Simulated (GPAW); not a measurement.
# Near-edge structure at the O K edge of CuAgO2 (Pmmm)

How does the O K edge of CuAgO2 (Pmmm) move when the bonds are compressed or stretched?

Calculated with GPAW 26.7.0; X-ray absorption from dipole matrix elements to empty bands, plane-wave PAW LDA.

### Step 1. Set-up

Symmetry: Pmmm, No. 47, orthorhombic system. The conventional cell has a = 2.816 Å, b = 3.354 Å, c = 5.404 Å, α = 90.00°, β = 90.00°, γ = 90.00°. Nearest to Ag lie 4 O at 2.23 Å. Nearest to Cu lie 4 O at 1.88 Å. Nearest to O lie 2 Cu at 1.88 Å and 2 Ag at 2.23 Å. Farther neighbours and most contacts between anions are not listed.

Structure file:

```
Ag Cu O
1.0
     2.81644    3.35389    0.00000
     0.00000    3.35389    5.40418
     2.81644    0.00000    5.40418
Ag Cu O
2 2 4
Cartesian
  0.0000 0.0000 0.0000
  2.8164 3.3539 5.4042
  1.4082 1.6769 2.7021
  4.2247 5.0308 8.1063
  2.8164 5.0308 3.9405
  2.8164 1.6769 3.9405
  2.8164 1.6769 6.8679
  2.8164 5.0308 6.8679
```

### Step 2. Ground state of the crystal

The ground state comes first: it tells whether the system has a gap, which decides how the excited electron is treated.

Input file scf.py:

```python
import numpy as np
from ase import Atoms
from ase.parallel import parprint, paropen
from gpaw import GPAW, PW, FermiDirac, Mixer, MixerDif, setup_paths
from gpaw.test import gen
setup_paths.insert(0, '.')
gen('O', name='nch1s', xcname='LDA', corehole=(1, 0, 0), write_xml=True)
from gpaw.mpi import world
world.barrier()

atoms = Atoms('Ag2Cu2O4',
    cell=[[2.81644281, 3.35389257, 0],
     [0, 3.35389257, 5.40417723],
     [2.81644281, 0, 5.40417723]],
    scaled_positions=[[0, 0, 0],
     [0.5, 0.5, 0.5],
     [0.25, 0.25, 0.25],
     [0.75, 0.75, 0.75],
     [0.88542489, 0.61457511, 0.11457511],
     [0.38542489, 0.11457511, 0.61457511],
     [0.11457511, 0.38542489, 0.88542489],
     [0.61457511, 0.88542489, 0.38542489]],
    magmoms=[0.0, 0.0, 1.0, -1.0, 0.0, 0.0, 0.0, 0.0],
    pbc=True)
atoms.calc = calc = GPAW(legacy_gpaw=True, mode=PW(500, force_complex_dtype=True), xc='LDA', setups={4: 'nch1s'},
    kpts={'size': (5, 5, 5), 'gamma': True}, occupations=FermiDirac(0.05),
    charge=0, mixer=MixerDif(0.05, 8, 50), maxiter=150,
    convergence={'density': 0.0001, 'eigenstates': 1e-6}, txt='scf.txt')
energy = atoms.get_potential_energy() + calc.get_reference_energy()
ef = calc.get_fermi_level()
out = dict(energy=energy, fermi=ef, forces=atoms.get_forces().tolist(), magmoms=atoms.get_magnetic_moments().tolist())
parprint(f'all-electron energy {energy:.4f} eV, Fermi level {ef:.4f} eV')
ev = np.array([[calc.get_eigenvalues(k, s) for k in range(len(calc.get_ibz_k_points()))] for s in range(calc.get_number_of_spins())])
out['homo'], out['lumo'], out['counts'] = ev[ev < ef].max(), ev[ev > ef].min(), sorted(set((ev < ef).sum((0, 2)).tolist()))
out['filled'] = (ev[:, 0] < ef).sum(1).tolist()
import json
with paropen('out.json', 'w') as f:
    json.dump(out, f)
```

Command:

```bash
> OMP_NUM_THREADS=1 mpirun -n 4 gpaw python scf.py
```

Numbers of over 12 decimals in the logs are rounded to 6 here.

Output:

```text
Input parameters:
  convergence: {density: 0.0001,
                eigenstates: 1e-06}
  kpts: {gamma: True,
         size: (5, 5, 5)}
  maxiter: 150
  mixer: {backend: pulay,
          beta: 0.05,
          method: difference,
          nmaxold: 8,
          weight: 50}
  mode: {ecut: 500.0,
         force_complex_dtype: True,
         name: pw}
  occupations: {fixmagmom: False,
                name: fermi-dirac,
                width: 0.05}
  setups: {4: nch1s}

Initialize ...

[... PAW data sets ...]

Reference energy: -386942.890875  # eV

Spin-polarized calculation.
Initial magnetic moment: 0.000000

[... convergence settings ...]
Symmetries present (total): 1
  [... symmetry matrices ...]

125 k-points: 5 x 5 x 5 Monkhorst-Pack grid
63 k-points in the irreducible part of the Brillouin zone
       k-points in crystal coordinates                weights
   0:     0.00000000    0.00000000    0.00000000          1/125
   1:     0.00000000    0.00000000    0.20000000          2/125
   2:     0.00000000    0.00000000    0.40000000          2/125
   3:     0.00000000    0.20000000   -0.40000000          2/125
   4:     0.00000000    0.20000000   -0.20000000          2/125
   5:     0.00000000    0.20000000    0.00000000          2/125
   6:     0.00000000    0.20000000    0.20000000          2/125
   7:     0.00000000    0.20000000    0.40000000          2/125
   8:     0.00000000    0.40000000   -0.40000000          2/125
   9:     0.00000000    0.40000000   -0.20000000          2/125
          ...
  62:     0.40000000    0.40000000    0.40000000          2/125

Wave functions: Plane wave expansion
  Cutoff energy: 500.000 eV
  Number of coefficients (min, max): 2564, 2615
  Pulay-stress correction: 0.000000 eV/Ang^3 (de/decut=0.000000)
  Using FFTW library
  Wavefunction extrapolation:
    Improved wavefunction reuse through dual PAW basis

Occupation numbers: Fermi-Dirac:
  width: 0.0500  # eV

Eigensolver
   Davidson(niter=2)

Densities:
  Coarse grid: 24*35*32 grid
  Fine grid: 48*70*64 grid
  Total Charge: 0.000000

Density mixing:
  Method: difference
  Backend: pulay
  Linear mixing parameter: 0.05
  old densities: 8
  Width of damping distribution: 1.1
  Damping of long wavelength oscillations: 50

[... Hamiltonian set-up ...]
Number of atoms: 8
Number of atomic orbitals: 58
Number of bands in calculation: 52
Number of valence electrons: 80
Bands to converge: occupied

... initialized

Initializing position-dependent things.

Density initialized from atomic densities
Creating initial wave functions:
  52 bands from LCAO basis set

                     Cu
                 O

               OAg
                 O

               O

            Cu

       Ag

Atomic positions and initial magnetic moments

Positions:
   0 Ag     0.000000    0.000000    0.000000    ( 0.0000,  0.0000,  0.0000)
   1 Ag     2.816443    3.353893    5.404177    ( 0.0000,  0.0000,  0.0000)
   2 Cu     1.408221    1.676946    2.702089    ( 0.0000,  0.0000,  1.0000)
   3 Cu     4.224664    5.030839    8.106266    ( 0.0000,  0.0000, -1.0000)
   4 O      2.816443    5.030839    3.940457    ( 0.0000,  0.0000,  0.0000)
   5 O      2.816443    1.676946    3.940457    ( 0.0000,  0.0000,  0.0000)
   6 O      2.816443    1.676946    6.867897    ( 0.0000,  0.0000,  0.0000)
   7 O      2.816443    5.030839    6.867897    ( 0.0000,  0.0000,  0.0000)

Unit cell:
           periodic     x           y           z      points  spacing
  1. axis:    yes    2.816443    3.353893    0.000000    24     0.1669
  2. axis:    yes    0.000000    3.353893    5.404177    35     0.1145
  3. axis:    yes    2.816443    0.000000    5.404177    32     0.1252

  Lengths:   4.379606   6.360324   6.094053
  Angles:   41.106974  72.710008  66.183018

Effective grid spacing dv^(1/3) = 0.1560

iter:   1   -54.453781                   -0.0000
iter:   2   -48.015696   -1.34  -1.21    -0.0000
iter:   3   -44.672144   -0.70  -1.28    +0.0000
iter:   4   -44.017523   -2.38  -1.46    -0.0000
iter:   5   -43.200370   -1.28  -1.49    -0.0000
iter:   6   -43.093066   -1.81  -1.58    -0.0000
iter:   7   -42.193385   -2.13  -1.73    +0.0000
iter:   8   -41.989089   -2.50  -1.80    -0.0000
iter:   9   -42.188996   -2.31  -2.34    +0.0000
iter:  10   -42.180936   -4.07  -2.11    +0.0000
iter:  11   -42.045005   -3.23  -2.15    -0.0000
iter:  12   -42.006300   -2.41  -2.32    -0.0000
iter:  13   -41.983341   -4.02  -2.53    -0.0000
iter:  14   -41.984373c  -4.25  -2.65    -0.0000
iter:  15   -41.963840c  -3.60  -2.69    -0.0000
iter:  16   -41.963609c  -5.00  -3.44    -0.0000
iter:  17   -41.963980c  -5.34  -3.53    -0.0000
iter:  18   -41.963804c  -5.13  -3.45    +0.0000
iter:  19   -41.963510c  -5.85  -3.41    +0.0000
iter:  20   -41.963337c  -5.23  -3.57    +0.0000
iter:  21   -41.963354c  -6.18c -3.87    +0.0000
iter:  22   -41.963318c  -6.47c -3.94    +0.0000
iter:  23   -41.963321c  -6.78c -4.28c   +0.0000

Converged after 23 iterations.

Dipole moment: (-0.000000, -0.000000, -0.000000) |e|*Ang

Total magnetic moment: (0.000000, 0.000000, 0.000000)
Local magnetic moments:
   0 Ag ( 0.000000,  0.000000,  0.000000)
   1 Ag ( 0.000000,  0.000000,  0.000000)
   2 Cu ( 0.000000,  0.000000, -0.000000)
   3 Cu ( 0.000000,  0.000000,  0.000000)
   4 O  ( 0.000000,  0.000000,  0.000000)
   5 O  ( 0.000000,  0.000000, -0.000000)
   6 O  ( 0.000000,  0.000000, -0.000000)
   7 O  ( 0.000000,  0.000000,  0.000000)

Energy contributions relative to reference atoms: (reference = -386942.890875)

Kinetic:         -9.997503
Potential:       +0.588171
External:        +0.000000
XC:             -32.882528
Entropy (-ST):   -0.031930
Local:           +0.344504
SIC:             +0.000000
--------------------------
Free energy:    -41.979286
Extrapolated:   -41.963321

Spin contamination: 0.000000 electrons
Showing only first 2 kpts
                      Up                     Down
 Kpt  Band  Eigenvalues  Occupancy  Eigenvalues  Occupancy
  0    38      3.90268    1.00000      3.90268    1.00000
  0    39      4.76125    0.95913      4.76125    0.95913
  0    40      5.39635    0.00007      5.39635    0.00007
  0    41      5.84289    0.00000      5.84289    0.00000

  1    38      3.94843    1.00000      3.94843    1.00000
  1    39      4.92406    0.47486      4.92406    0.47486
  1    40      5.15340    0.00913      5.15340    0.00913
  1    41      5.60975    0.00000      5.60975    0.00000

Fermi level: 4.91903

No gap
No difference between direct/indirect transitions

Forces in eV/Ang:
  0 Ag    0.00000    0.00000    0.00000
  1 Ag   -0.00000   -0.00000    0.00000
  2 Cu   -0.00003   -0.00000    0.00000
  3 Cu    0.00003    0.00000   -0.00000
  4 O    -0.00011   -0.00008    0.27028
  5 O    -0.00011   -0.00031    0.27034
  6 O     0.00011    0.00008   -0.27028
  7 O     0.00011    0.00031   -0.27034
Scalar-relativistic atomic LDA calculation for O (Oxygen, Z=8)
Core hole in 1s state (1s occupation: 2.0)
300 radial gridpoints.
|------------------------------------------------|
|------------------------------------------------|
[... the atom generator's iteration count ...]

Energy contributions:
-------------------------
Kinetic:      +74.266897
XC:            -7.772280
Potential:   -141.018865
-------------------------
Total:        -74.524248

state      eigenvalue         ekin         rmax
-----------------------------------------------
1s^2.0 :   -18.772897    28.821965        0.130
2s^2.0 :    -0.872866     3.204810        0.874
2p^4.0 :    -0.337925     2.553337        0.813
-----------------------------------------------
(units: Bohr and Hartree)

Generating PAW setup
Kinetic energy of the core from tauc = 57.689706
Cutoffs:
rc(s)=1.300
rc(p)=1.130
rc(d)=1.170
rc(vbar)=1.300
rc(comp)=1.260
rc(nct)=1.300

Kinetic energy of the core states: 57.643930
Charge: 0.0
Core electrons: 2.0
Valence electrons: 6.0
Pseudo-core charge: 0.000776
Shape function alpha=6.299
Pseudo-electron charge 5.666261
state    eigenvalue         norm
--------------------------------
2s(2) :    -0.872866     1.079797
*s    :     0.127134
2p(4) :    -0.337925     0.876472
*p    :     0.662075
*d    :     0.000000
--------------------------------

Diagonalizing with gridspacing h=0.050

state   all-electron     PAW
-------------------------------
2s:      -0.872866    -0.873954
2p:      -0.337925    -0.341740
*d:                    0.050276
*f:                    0.077289
-------------------------------
all-electron energy -386984.8542 eV, Fermi level 4.9190 eV
```

Elapsed: 2.7 min, on 4 MPI ranks of Arm Neoverse V2, shared host; peak memory 0.46 GiB.

The mesh shows no gap, so the system is treated as a metal and the core electron is put at the Fermi level (neutral cell).

### Step 3. Reference energy of the supercell

The photon energy needs a difference of total energies, so the cell and mesh of the coming hole run are first run without a hole.

Edit scf.py of step 2 so:

```diff
@@ -10,18 +10,26 @@
 
-atoms = Atoms('Ag2Cu2O4',
-    cell=[[2.81644281, 3.35389257, 0],
+atoms = Atoms('Ag4Cu4O8',
+    cell=[[5.63288562, 0, 0],
      [0, 3.35389257, 5.40417723],
-     [2.81644281, 0, 5.40417723]],
+     [0, -3.35389257, 5.40417723]],
     scaled_positions=[[0, 0, 0],
      [0.5, 0.5, 0.5],
-     [0.25, 0.25, 0.25],
-     [0.75, 0.75, 0.75],
-     [0.88542489, 0.61457511, 0.11457511],
-     [0.38542489, 0.11457511, 0.61457511],
-     [0.11457511, 0.38542489, 0.88542489],
-     [0.61457511, 0.88542489, 0.38542489]],
-    magmoms=[0.0, 0.0, 1.0, -1.0, 0.0, 0.0, 0.0, 0.0],
+     [0.5, 0, 0],
+     [0, 0.5, 0.5],
+     [0.25, 0.5, 0],
+     [0.75, 0, 0.5],
+     [0.75, 0.5, 0],
+     [0.25, 0, 0.5],
+     [0.5, 0.11457511, 0.61457511],
+     [0, 0.61457511, 0.11457511],
+     [0.5, 0.61457511, 0.11457511],
+     [0, 0.11457511, 0.61457511],
+     [0.5, 0.88542489, 0.38542489],
+     [0, 0.38542489, 0.88542489],
+     [0.5, 0.38542489, 0.88542489],
+     [0, 0.88542489, 0.38542489]],
+    magmoms=[0.0, 0.0, 0.0, 0.0, 1.0, 1.0, -1.0, -1.0, 0.0, 0.0, 0.0, 0.0, 0.0, 0.0, 0.0, 0.0],
     pbc=True)
-atoms.calc = calc = GPAW(legacy_gpaw=True, mode=PW(500, force_complex_dtype=True), xc='LDA', setups={4: 'nch1s'},
-    kpts={'size': (5, 5, 5), 'gamma': True}, occupations=FermiDirac(0.05),
+atoms.calc = calc = GPAW(legacy_gpaw=True, mode=PW(500, force_complex_dtype=True), xc='LDA', setups={8: 'nch1s'},
+    kpts={'size': (3, 3, 3), 'gamma': True}, occupations=FermiDirac(0.1),
     charge=0, mixer=MixerDif(0.05, 8, 50), maxiter=150,
```

Output:

```text
Input parameters:
  convergence: {density: 0.0001,
                eigenstates: 1e-06}
  kpts: {gamma: True,
         size: (3, 3, 3)}
  maxiter: 150
  mixer: {backend: pulay,
          beta: 0.05,
          method: difference,
          nmaxold: 8,
          weight: 50}
  mode: {ecut: 500.0,
         force_complex_dtype: True,
         name: pw}
  occupations: {fixmagmom: False,
                name: fermi-dirac,
[...]
2s(2) :    -0.872866     1.079797
*s    :     0.127134
2p(4) :    -0.337925     0.876472
*p    :     0.662075
*d    :     0.000000
--------------------------------

Diagonalizing with gridspacing h=0.050

state   all-electron     PAW
-------------------------------
2s:      -0.872866    -0.873954
2p:      -0.337925    -0.341740
*d:                    0.050276
*f:                    0.077289
-------------------------------
all-electron energy -773969.7104 eV, Fermi level 4.9065 eV
[key lines of the parts left out:]
Converged after 18 iterations.
Dipole moment: (-0.000000, 0.000000, -0.000000) |e|*Ang
Free energy:    -84.058695
Fermi level: 4.90655
```

Elapsed: 2.5 min, on 4 MPI ranks; peak memory 0.57 GiB.

Reference energy: -773969.710 eV with the cores included.

[end of part 1 of 3]

[Banner, clock and machine lines of the logs are left out without a mark of their own.]

[Logs are printed without paths, hosts, clocks, repeated set-up lines and the standing remarks that a program may print on its own settings, such as how far it seeks lower states.]

[Hosts, paths, dates, database ids (printed as entryN), source tags and the programs' standing remarks are cut or masked in the printed files.]

[Lists of maxima count a maximum above −3 eV only where it reaches 4 % of the highest in the window and stands out from its surroundings by 2 % of it (1.5 % where it reaches 55 %); shoulders and weaker maxima are passed over, and of the rest the first, up to two pre-edge ones and the few strongest are named.]
